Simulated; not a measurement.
# 4-layer 1T-PbCl2 (AA) in a perpendicular field

Wanted: the out-of-plane response of the 4-layer 1T-PbCl2 (AA). A positive field points along +c.

Main program and level: unnamed code; plane-wave DFT, PBE-D3(BJ), built-in PAW (set soft_1); PAW set soft_1.

### 1. The structure

The cell holds 12 atoms: 8 Cl and 4 Pb. Its edges and angles: a = 3.375 Å, b = 3.375 Å, c = 72.777 Å, α = 90.0°, β = 90.0°, γ = 120.0°. Regions: layer 1: 1T-PbCl2, 3 atoms (2 Cl and 1 Pb); layer 2: 1T-PbCl2, 3 atoms (2 Cl and 1 Pb); layer 3: 1T-PbCl2, 3 atoms (2 Cl and 1 Pb); layer 4: 1T-PbCl2, 3 atoms (2 Cl and 1 Pb). Vacuum lies along c.

### 2. Relaxation

The starting cell is a guess, so the in-plane lattice and the atoms are relaxed first, with the slab cut off from its images along the normal.

Input file input.yaml:

```yaml
crystal:
  lattice:
    - [3.374642, 0.0, 0.0]
    - [-1.687321, 2.9225257007, 0.0]
    - [0.0, 0.0, 72.7772451508]
  atoms:
    - { symbol: Cl, position: [0.6666666667, 0.3333333333, 0.356567495] }
    - { symbol: Pb, position: [0.0, 0.0, 0.376452222] }
    - { symbol: Cl, position: [0.3333333333, 0.6666666667, 0.3963369488] }
    - { symbol: Cl, position: [0.6666666667, 0.3333333333, 0.4389326804] }
    - { symbol: Pb, position: [0.0, 0.0, 0.4588174073] }
    - { symbol: Cl, position: [0.3333333333, 0.6666666667, 0.4787021342] }
    - { symbol: Cl, position: [0.6666666667, 0.3333333333, 0.5212978658] }
    - { symbol: Pb, position: [0.0, 0.0, 0.5411825927] }
    - { symbol: Cl, position: [0.3333333333, 0.6666666667, 0.5610673196] }
    - { symbol: Cl, position: [0.6666666667, 0.3333333333, 0.6036630512] }
    - { symbol: Pb, position: [0.0, 0.0, 0.623547778] }
    - { symbol: Cl, position: [0.3333333333, 0.6666666667, 0.643432505] }
  periodic: [true, true, false]
kpoints:
  mp_grid: { grid: [12, 12, 1] }
hamiltonian:
  xc: pbe
  dispersion: d3bj
  pseudopotentials: { kind: paw, paw: { folder: soft_1 } }
scf:
  occupations: { method: fermi_dirac, width: 0.05 }
  convergence: { dr2_threshold: 1.0e-09 }
relax:
  f_tol: 0.004
  max_steps: 90
  cell: {}
output:
  write_potential: true
  write_density: true
  volumetric_format: npy
```

The run is started by

```
dft run input.yaml --threads 4 --pin off --max-ram 8192MiB --backend cpu --events-out ev --progress --plain --runs-dir out
```

Numbers of over 12 decimals in the logs are rounded to 6 here.

What it wrote:

```text
Warning: relax.cell: scf.convergence.dr2_threshold = 1e-9 eV is looser than the 1.25864760584e-10 eV advised for a relaxation that steers and ends on the stress (1e-10 eV for each atom of the cell: 12, times the square of relax.cell.stress_2d_tol = 0.05 N/m over 30.9 Å (the atoms' height at the walk's start and 5 Å past either face), 1.619e-2 GPa, over a crystal's default 0.05). What an SCF threshold leaves in a stress goes as its square root, and in the free energy as the threshold itself, and one threshold admits the most on a small cell: [figures from the program's tests cut] Set scf.convergence.dr2_threshold to 1.25864760584e-10 eV or tighter. [rest of the remark cut]
Engine: dft, x86_64-unknown-linux-gnu
Pseudopotentials: kind: paw
Pseudopotential: Cl, paw, valence charge 7, recommended cutoff 420 eV (normal), soft_1/Cl.paw
Pseudopotential: Pb, paw, valence charge 14, recommended cutoff 420 eV (normal), soft_1/Pb.paw
Functional definition: PBE
  parameter kappa = 0.804
  parameter beta = 0.066725
  exchange = pbe_x(kappa = kappa, mu = beta*pi^2/3)
  correlation = pbe_c(beta = beta)
Crystal: 12 atoms, lattice volume = 717.764 Å³
Basis set: ecut = 420 eV, 14139 PW (Γ), exchange–correlation on 48×48×1000 points (8 copies of the dense FFT grid, shifted against one another)
Bands: 68, of which v1, the nominal top of the filled ones, is band 56 counted from 1 (55 counted from 0)
Symmetry: 12 space group operations
Space group: P-3m1 (ITA 164), of the structure as read, at distance tolerance 9.0e-5 Å
k-points: 19 of 144
Non-local potential: Cl, projectors of the file, l = 0: 2, l = 1: 2, l = 2: 1
Non-local potential: Pb, projectors of the file, l = 0: 2, l = 1: 2, l = 2: 2, l = 3: 1
PAW form: soft (Blöchl's): semilocal exchange-correlation on the pseudo side does not see the compensation charge
PAW one-centre angular grid: Cl, 110 points (default); XC on 64 Gauss nodes
PAW one-centre angular grid: Pb, 590 points (default); XC on 64 Gauss nodes
Initial density: superposition of atomic densities (neutral atoms: chi_scale 0, normalization atom)
Initial wavefunctions: pseudopotential atomic-orbital guess
Functional: x = pbe(κ = 0.804, μ = 0.219515), c = pbe(β = 0.066725)
SCF iter   1: F=—  HF=-56267.097291 eV  |F-HF|=—  |Δ(HF+E_count)|=         —  Δρ=2.13e-2  dr2=4.34e0  ethr=3.10e-3  ⟨swp⟩=25.6  Hψ=12833  notcnv=0  defer=12
preconditioner: auto → Resta (q_TF=auto, 2.002 Å⁻¹)  ε∞=1.9  [insulator: Δε(μ)=2.161 eV  Ē_g=15.724 eV  σ=0.050 eV  W_gap=1.00  n_scr=46 (ndim 8)  ℏωp=14.7 eV  f_vac=0.666  D(μ)=0.00/eV (n_scr^D=0)  ε∞_Penn≈1.9  vacuum switching on, ρ_ref=1.8e-2 e/Å³]
SCF iter   2: F=—  HF=-56265.648128 eV  |F-HF|=—  |Δ(HF+E_count)|=    1.45e0  Δρ=7.03e-3  dr2=3.42e-1  ethr=3.10e-3  ⟨swp⟩=3.7  Hψ=2900  notcnv=0  defer=115
SCF iter   3: F=—  HF=-56265.612250 eV  |F-HF|=—  |Δ(HF+E_count)|=   3.59e-2  Δρ=2.65e-3  dr2=3.68e-2  ethr=3.06e-4  ⟨swp⟩=4.1  Hψ=3166  notcnv=0  defer=116
SCF iter   4: F=—  HF=-56265.621075 eV  |F-HF|=—  |Δ(HF+E_count)|=   8.82e-3  Δρ=7.45e-4  dr2=8.97e-3  ethr=3.28e-5  ⟨swp⟩=3.7  Hψ=2998  notcnv=0  defer=117
SCF iter   5: F=—  HF=-56265.622838 eV  |F-HF|=—  |Δ(HF+E_count)|=   1.76e-3  Δρ=4.49e-4  dr2=1.29e-2  ethr=8.01e-6  ⟨swp⟩=4.1  Hψ=3222  notcnv=0  defer=115
SCF iter   6: F=—  HF=-56265.621271 eV  |F-HF|=—  |Δ(HF+E_count)|=   1.57e-3  Δρ=1.22e-4  dr2=1.44e-4  ethr=8.01e-6  ⟨swp⟩=2.8  Hψ=1854  notcnv=0  defer=115
SCF iter   7: F=—  HF=-56265.621420 eV  |F-HF|=—  |Δ(HF+E_count)|=   1.49e-4  Δρ=7.13e-5  dr2=7.94e-5  ethr=1.28e-7  ⟨swp⟩=4.4  Hψ=3752  notcnv=0  defer=115
SCF iter   8: F=—  HF=-56265.621372 eV  |F-HF|=—  |Δ(HF+E_count)|=   4.76e-5  Δρ=3.31e-5  dr2=1.59e-5  ethr=7.09e-8  ⟨swp⟩=2.8  Hψ=2121  notcnv=0  defer=115
SCF iter   9: F=—  HF=-56265.621370 eV  |F-HF|=—  |Δ(HF+E_count)|=   1.85e-6  Δρ=8.56e-6  dr2=1.41e-6  ethr=1.42e-8  ⟨swp⟩=3.7  Hψ=2945  notcnv=0  defer=115
SCF iter  10: F=—  HF=-56265.620948 eV  |F-HF|=—  |Δ(HF+E_count)|=   4.22e-4  Δρ=4.49e-6  dr2=1.10e-6  ethr=1.26e-9  ⟨swp⟩=3.9  Hψ=3375  notcnv=0  defer=115
SCF iter  11: F=—  HF=-56265.620948 eV  |F-HF|=—  |Δ(HF+E_count)|=   1.36e-7  Δρ=1.60e-6  dr2=6.65e-8  ethr=9.80e-10  ⟨swp⟩=2.6  Hψ=1444  notcnv=0  defer=115
SCF iter  12: F=—  HF=-56265.620948 eV  |F-HF|=—  |Δ(HF+E_count)|=   1.28e-8  Δρ=9.21e-7  dr2=1.57e-8  ethr=5.94e-11  ⟨swp⟩=4.2  Hψ=3314  notcnv=0  defer=113
SCF iter  13: F=—  HF=-56265.620948 eV  |F-HF|=—  |Δ(HF+E_count)|=   1.88e-9  Δρ=5.84e-7  dr2=6.86e-9  ethr=1.40e-11  ⟨swp⟩=2.4  Hψ=2016  notcnv=0  defer=113
SCF iter  14: F=-56265.620948 eV  HF=-56265.620948 eV  |F-HF|=2.26e-10  |Δ(HF+E_count)|=   1.41e-9  Δρ=6.73e-8  dr2=8.94e-11  ethr=1.00e-12  ⟨swp⟩=11.8  Hψ=13203  notcnv=0
SCF 1 converged in 14 iterations: F = -56265.620948 eV  dr2 = 8.94e-11
  greatest PAW one-centre occupation: 0.986 electrons in one spin orbital (limit 2), on the Pb atom at site 10 (counted from 0), in its partial waves of l = 2
relax step   1: F+E_penalty+E_count = -56265.62094779 eV  Δ(F+E_penalty+E_count) = +0.000e0 eV  max|allowed force component| = 7.412e0 eV/Å  Δτ_max = 0.0000 Å  P = +156.944 N/m  Ω = 717.764 Å³  fix = [c, alpha, beta]  reactions: c +0.000 N/m  (14 SCF iters, accepted)
Crystal: 12 atoms, lattice volume = 771.051 Å³
Basis set: ecut = 420 eV, 14985 PW (Γ), exchange–correlation on 48×48×1000 points (8 copies of the dense FFT grid, shifted against one another)
Initial density: handed on by an earlier stage of this run
Initial wavefunctions: those handed on with the density
iter 1 solved again at ethr=7.56e-4 eV; its pass at ethr=3.10e-3 eV (dr2=8.47e-1 eV) is discarded
SCF iter   1: F=—  HF=-56279.031570 eV  |F-HF|=—  |Δ(HF+E_count)|=         —  Δρ=6.01e-3  dr2=8.46e-1  ethr=7.56e-4  ⟨swp⟩=3.9  Hψ=10544  notcnv=0  defer=2
preconditioner: auto → Resta (q_TF=auto, 1.978 Å⁻¹)  ε∞=1.9  [insulator: Δε(μ)=2.203 eV  Ē_g=14.713 eV  σ=0.050 eV  W_gap=1.00  n_scr=44 (ndim 8)  ℏωp=14.2 eV  f_vac=0.663  D(μ)=0.00/eV (n_scr^D=0)  ε∞_Penn≈1.9  vacuum switching on, ρ_ref=1.6e-2 e/Å³]
SCF iter   2: F=—  HF=-56278.825629 eV  |F-HF|=—  |Δ(HF+E_count)|=   2.06e-1  Δρ=2.05e-3  dr2=3.64e-2  ethr=7.55e-4  ⟨swp⟩=4.4  Hψ=2800  notcnv=0  defer=15
SCF iter   3: F=—  HF=-56278.828578 eV  |F-HF|=—  |Δ(HF+E_count)|=   2.95e-3  Δρ=1.12e-3  dr2=8.75e-3  ethr=3.25e-5  ⟨swp⟩=3.6  Hψ=3272  notcnv=0  defer=37
SCF iter   4: F=—  HF=-56278.832314 eV  |F-HF|=—  |Δ(HF+E_count)|=   3.74e-3  Δρ=5.92e-4  dr2=1.31e-2  ethr=7.81e-6  ⟨swp⟩=3.9  Hψ=3009  notcnv=0  defer=41
[...]
relax step  11: F+E_penalty+E_count = -56287.29470030 eV  Δ(F+E_penalty+E_count) = -3.603e-2 eV  max|allowed force component| = 2.306e-2 eV/Å  Δτ_max = 0.1400 Å  P = -0.150 N/m  Ω = 1179.223 Å³  energy of the carried Pulay correction = -2.275e-3 eV  fix = [c, alpha, beta]  reactions: c -0.000 N/m  (11 SCF iters, accepted)
relax step  12: F+E_penalty+E_count = -56287.30079628 eV  Δ(F+E_penalty+E_count) = -6.096e-3 eV  max|allowed force component| = 1.498e-2 eV/Å  Δτ_max = 0.1099 Å  P = -0.166 N/m  Ω = 1185.753 Å³  energy of the carried Pulay correction = -2.444e-3 eV  fix = [c, alpha, beta]  reactions: c -0.000 N/m  (10 SCF iters, accepted)
relax step  13: F+E_penalty+E_count = -56287.30755371 eV  Δ(F+E_penalty+E_count) = -6.757e-3 eV  max|allowed force component| = 1.391e-2 eV/Å  Δτ_max = 0.1957 Å  P = -0.009 N/m  Ω = 1191.301 Å³  energy of the carried Pulay correction = -2.587e-3 eV  fix = [c, alpha, beta]  reactions: c -0.000 N/m  (11 SCF iters, accepted)
relax step  14: F+E_penalty+E_count = -56287.30800215 eV  Δ(F+E_penalty+E_count) = -4.484e-4 eV  max|allowed force component| = 4.874e-3 eV/Å  Δτ_max = 0.0594 Å  P = +0.012 N/m  Ω = 1192.366 Å³  energy of the carried Pulay correction = -2.614e-3 eV  fix = [c, alpha, beta]  reactions: c +0.000 N/m  (10 SCF iters, accepted)
relax step  15: F+E_penalty+E_count = -56287.30796674 eV  Δ(F+E_penalty+E_count) = +3.541e-5 eV  max|allowed force component| = 1.058e-2 eV/Å  Δτ_max = 0.0171 Å  P = -0.030 N/m  Ω = 1192.177 Å³  energy of the carried Pulay correction = -2.609e-3 eV  fix = [c, alpha, beta]  (9 SCF iters, rejected (line search))
relax step  16: F+E_penalty+E_count = -56287.30802478 eV  Δ(F+E_penalty+E_count) = -2.264e-5 eV  max|allowed force component| = 5.301e-4 eV/Å  Δτ_max = 0.0083 Å  P = -0.004 N/m  Ω = 1192.134 Å³  energy of the carried Pulay correction = -2.608e-3 eV  fix = [c, alpha, beta]  reactions: c -0.000 N/m  (8 SCF iters, accepted)
iter 1 solved again at ethr=3.92e-7 eV; its pass at ethr=3.10e-3 eV (dr2=4.39e-4 eV) is discarded
SCF iter   1: F=—  HF=-56287.309948 eV  |F-HF|=—  |Δ(HF+E_count)|=         —  Δρ=6.12e-5  dr2=7.02e-6  ethr=3.92e-7  ⟨swp⟩=5.2  Hψ=13861  notcnv=0
SCF iter   2: F=—  HF=-56287.310457 eV  |F-HF|=—  |Δ(HF+E_count)|=   5.09e-4  Δρ=2.94e-5  dr2=1.65e-6  ethr=6.27e-9  ⟨swp⟩=3.1  Hψ=3008  notcnv=0
SCF iter   3: F=—  HF=-56287.310632 eV  |F-HF|=—  |Δ(HF+E_count)|=   1.76e-4  Δρ=8.55e-6  dr2=4.80e-7  ethr=1.48e-9  ⟨swp⟩=3.5  Hψ=2928  notcnv=0
SCF iter   4: F=—  HF=-56287.310650 eV  |F-HF|=—  |Δ(HF+E_count)|=   1.75e-5  Δρ=2.43e-6  dr2=2.18e-8  ethr=4.29e-10  ⟨swp⟩=2.7  Hψ=2102  notcnv=0
SCF iter   5: F=—  HF=-56287.310653 eV  |F-HF|=—  |Δ(HF+E_count)|=   3.35e-6  Δρ=6.01e-7  dr2=1.63e-8  ethr=1.94e-11  ⟨swp⟩=3.1  Hψ=2816  notcnv=0
SCF iter   6: F=-56287.310653 eV  HF=-56287.310653 eV  |F-HF|=3.91e-8  |Δ(HF+E_count)|=   1.68e-8  Δρ=2.01e-7  dr2=6.81e-10  ethr=1.00e-12  ⟨swp⟩=13.8  Hψ=12007  notcnv=0
SCF 17 converged in 6 iterations: F = -56287.310653 eV  dr2 = 6.81e-10
relax step  17: F+E_penalty+E_count = -56287.31065339 eV  Δ(F+E_penalty+E_count) = -2.629e-3 eV  max|allowed force component| = 6.093e-4 eV/Å  Δτ_max = 0.0000 Å  P = -0.008 N/m  Ω = 1192.134 Å³  fix = [c, alpha, beta]  reactions: c -0.000 N/m  stress off target by 7.68e-3 N/m on what of the cell is left free  SCF on the basis re-selected at this cell (its energy is not comparable with the rows above)  (6 SCF iters)
basis re-selected at this cell: Δ(F+E_penalty+E_count) = -2.629e-3 eV, ΔP = -0.004 N/m vs the last step (what re-selecting the basis moved, of the pressure what is left beyond the Pulay correction that the steps carried, after the strain that the cell walked since its last selection, with what the two solves' SCF thresholds leave and, on support functions, any second-order correction that the steps lacked; it is no m [...]
WARN: The output density's exchange-correlation potential varies sharply where the density is thin. Do not read a vacuum level from v_tot or v_xc, or from such a field of the output density. On a cell that repeats whose density bears no net charge and no dipole along the vacuum's axis use v_es (v_loc + v_h of the components); under efield.dipole_correction with no amplitude use v_es + v_field, which holds any externa [...]
SCF converged after 6 iterations
Free energy (F): -56287.310653 eV
Harris-Foulkes:  -56287.310653 eV  (|F-HF|=3.91e-8)
Internal energy: -56287.310653 eV  (E = F + TS)
E sigma→0 (E₀):  -56287.310653 eV
Fermi energy:    -5.726844 eV
--- Per-component energies (eV) ---
  E_band       = -1773.129032
  E_kinetic    = 2382.484070
  E_local      = -750091.256565  (includes V_loc(G=0)·N_el)
  E_nonlocal   = 1469.209315
  E_hartree    = 373513.119910
  E_xc         = -1687.584856
  E_vxc        = -1487.497398  (∫ρ·V_xc dr)
  E_paw        = -46827.952383  (= ΣΔE_a)
  E_vpaw       = -1072.300655  (= ΣTr[D̂ρ^β])
  E_aug_tail   = 0.000841  (compensation charges beyond the density's cutoff)
  E_ewald      = 364957.021675
  E_disp       = -2.352660  (pairwise vdW)
  E_smearing   = -0.000000  (= −TS)
  E_closure    = -0.000000  (closes the sum)
  Σ components = -56287.310653   (vs F -56287.310653, Δ=0.00e0)
--- Forces (eV/Å), atoms counted from 1 ---
  atom   1  Cl    -0.00000000     0.00000000     0.00012976
  atom   2  Pb    -0.00000000     0.00000000    -0.00018539
  atom   3  Cl     0.00000000    -0.00000000    -0.00000279
  atom   4  Cl    -0.00000000     0.00000000     0.00010604
  atom   5  Pb    -0.00000000     0.00000000     0.00001020
  atom   6  Cl    -0.00000000    -0.00000000    -0.00060929
  atom   7  Cl     0.00000000     0.00000000     0.00060929
  atom   8  Pb     0.00000000    -0.00000000    -0.00001020
  atom   9  Cl     0.00000000    -0.00000000    -0.00010604
  atom  10  Cl     0.00000000     0.00000000     0.00000279
  atom  11  Pb    -0.00000000    -0.00000000     0.00018539
  atom  12  Cl     0.00000000    -0.00000000    -0.00012976
  max |Σ_I F_I| component: 8.89e-18 eV/Å
--- 2D stress c σ (N/m, compression-positive) ---
       -0.007685      -0.000000       0.000000
       -0.000000      -0.007685       0.000000
        0.000000       0.000000      -0.000000
  P = ½ c Tr σ = -0.0077 N/m
--- Band table (eV; the first three rows and the last of 19) ---
  k-point 0: bands = [... 52 lower, -8.1603, -7.8286, -7.6431, -7.5096, -4.3608, -4.2817, -4.1810, -4.0939, ... 8 higher]
  k-point 1: bands = [... 52 lower, -7.9940, -7.7826, -7.6356, -7.5390, -4.2039, -4.1302, -4.0362, -3.9524, ... 8 higher]
  k-point 2: bands = [... 52 lower, -7.7170, -7.6822, -7.6189, -7.5576, -3.8680, -3.7907, -3.6941, -3.6078, ... 8 higher]
  k-point 18: bands = [... 52 lower, -7.5328, -7.4088, -7.2747, -7.1732, -2.3558, -2.3558, -2.2599, -2.2599, ... 8 higher]
--- Relaxed structure (15 steps of the walk, 14 accepted, 2 SCFs on fresh bases) ---
  F+E_penalty+E_count = -56287.31065339 eV   max|allowed force component| = 6.093e-4 eV/Å   (the final SCF, on the basis selected at the relaxed cell)
  cell:  # Å, volume = 1192.1336 Å³
    - [4.349100, 0, 0]
    - [-2.174550, 3.766431, 0]
    - [0, 0, 72.7772451508]
  atoms:
    - { symbol: Cl, position: [0.666667, 0.333333, 0.361860] }
    - { symbol: Pb, position: [9.697988270420135e-18, 0, 0.382528] }
    - { symbol: Cl, position: [0.333333, 0.666667, 0.403043] }
    - { symbol: Cl, position: [0.666667, 0.333333, 0.440418] }
    - { symbol: Pb, position: [3.3360617645183884e-18, 0, 0.460907] }
    - { symbol: Cl, position: [0.333333, 0.666667, 0.481391] }
    - { symbol: Cl, position: [0.666667, 0.333333, 0.518609] }
    - { symbol: Pb, position: [-3.3360617645183734e-18, 0, 0.539093] }
    - { symbol: Cl, position: [0.333333, 0.666667, 0.559582] }
    - { symbol: Cl, position: [0.666667, 0.333333, 0.596957] }
    - { symbol: Pb, position: [-9.697988270420122e-18, 0, 0.617472] }
    - { symbol: Cl, position: [0.333333, 0.666667, 0.638140] }
```

The job ended after 4.3 min (4 threads of Intel Xeon Platinum 8375C at 2.90GHz (Ice Lake), shared host; peak memory 2.8 GiB; 17 min of CPU time).

The steps of the relaxation:

```csv
step,energy less that of the first step (eV),largest force component (eV/Å),volume (Å³)
1,0.0000,7.4115,717.76
2,-13.2101,3.3043,771.05
3,-18.0060,1.3437,845.03
4,-20.0004,0.4864,922.56
5,-20.9671,0.0816,1003.55
6,-21.2993,0.0512,1086.89
7,-21.3041,0.0268,1097.49
8,-21.3046,0.0016,1097.12
9*,-21.5441,0.0023,1097.12
10,-21.6377,0.0118,1136.97
11,-21.6738,0.0231,1179.22
12,-21.6798,0.0150,1185.75
13,-21.6866,0.0139,1191.30
14,-21.6871,0.0049,1192.37
15,-21.6870,0.0106,1192.18
16,-21.6871,0.0005,1192.13
17*,-21.6897,0.0006,1192.13
```

Relaxation steps marked * repeat the geometry before them on a plane-wave basis chosen anew for their cell, so energy and pressure can jump there. Relaxation step 15 was tried and not accepted.

Forces are held to the 12 operations that the run works with; a distortion that breaks them can't arise in this run.

```csv
cell as run,before,after,change
a (Å),3.375,4.349,+28.9 %
b (Å),3.375,4.349,+28.9 %
```

The atoms that moved most (Å, along periodic axes as changes of fractional coordinates times the final cell, across vacuum about the mean position):

```csv
atom,dx,dy,dz,length
Cl3,0.000,0.000,0.488,0.488
Cl10,0.000,0.000,-0.488,0.488
Pb2,0.000,0.000,0.442,0.442
Pb11,0.000,0.000,-0.442,0.442
Cl12,0.000,0.000,-0.385,0.385
Cl1,0.000,0.000,0.385,0.385
Cl6,0.000,0.000,0.196,0.196
Cl7,0.000,0.000,-0.196,0.196
```

The relaxed structure:

```cif
data_structure
_symmetry_space_group_name_H-M 'P 1'
_symmetry_Int_Tables_number 1
_cell_length_a 4.3491
_cell_length_b 4.3491
_cell_length_c 72.7772
_cell_angle_alpha 90.000
_cell_angle_beta 90.000
_cell_angle_gamma 120.000
_cell_volume 1192.13
loop_
_atom_site_label
_atom_site_type_symbol
_atom_site_fract_x
_atom_site_fract_y
_atom_site_fract_z
_atom_site_occupancy
Cl1 Cl 0.66667 0.33333 0.36186 1
Pb2 Pb 0.00000 0.00000 0.38253 1
Cl3 Cl 0.33333 0.66667 0.40304 1
Cl4 Cl 0.66667 0.33333 0.44042 1
Pb5 Pb 0.00000 0.00000 0.46091 1
Cl6 Cl 0.33333 0.66667 0.48139 1
Cl7 Cl 0.66667 0.33333 0.51861 1
Pb8 Pb 0.00000 0.00000 0.53909 1
Cl9 Cl 0.33333 0.66667 0.55958 1
Cl10 Cl 0.66667 0.33333 0.59696 1
Pb11 Pb 0.00000 0.00000 0.61747 1
Cl12 Cl 0.33333 0.66667 0.63814 1
```

Numbers from this step:

- gap on the k-mesh: 2.812 eV

The lattice constant a goes from 3.375 to 4.349 Å.

[end of part 1 of 3]

[Logs are printed without paths, hosts, clocks, repeated set-up lines and the standing remarks that a program may print on its own settings, such as how far it seeks lower states.]

[Hosts, paths, dates, database ids (printed as entryN), source tags and the programs' standing remarks are cut or masked in the printed files.]

[Maps of the electrostatic potential energy from the program leave out the sawtooth potential of an applied field or a dipole correction, so their vacuum need not be flat; planar profiles and work functions include it.]
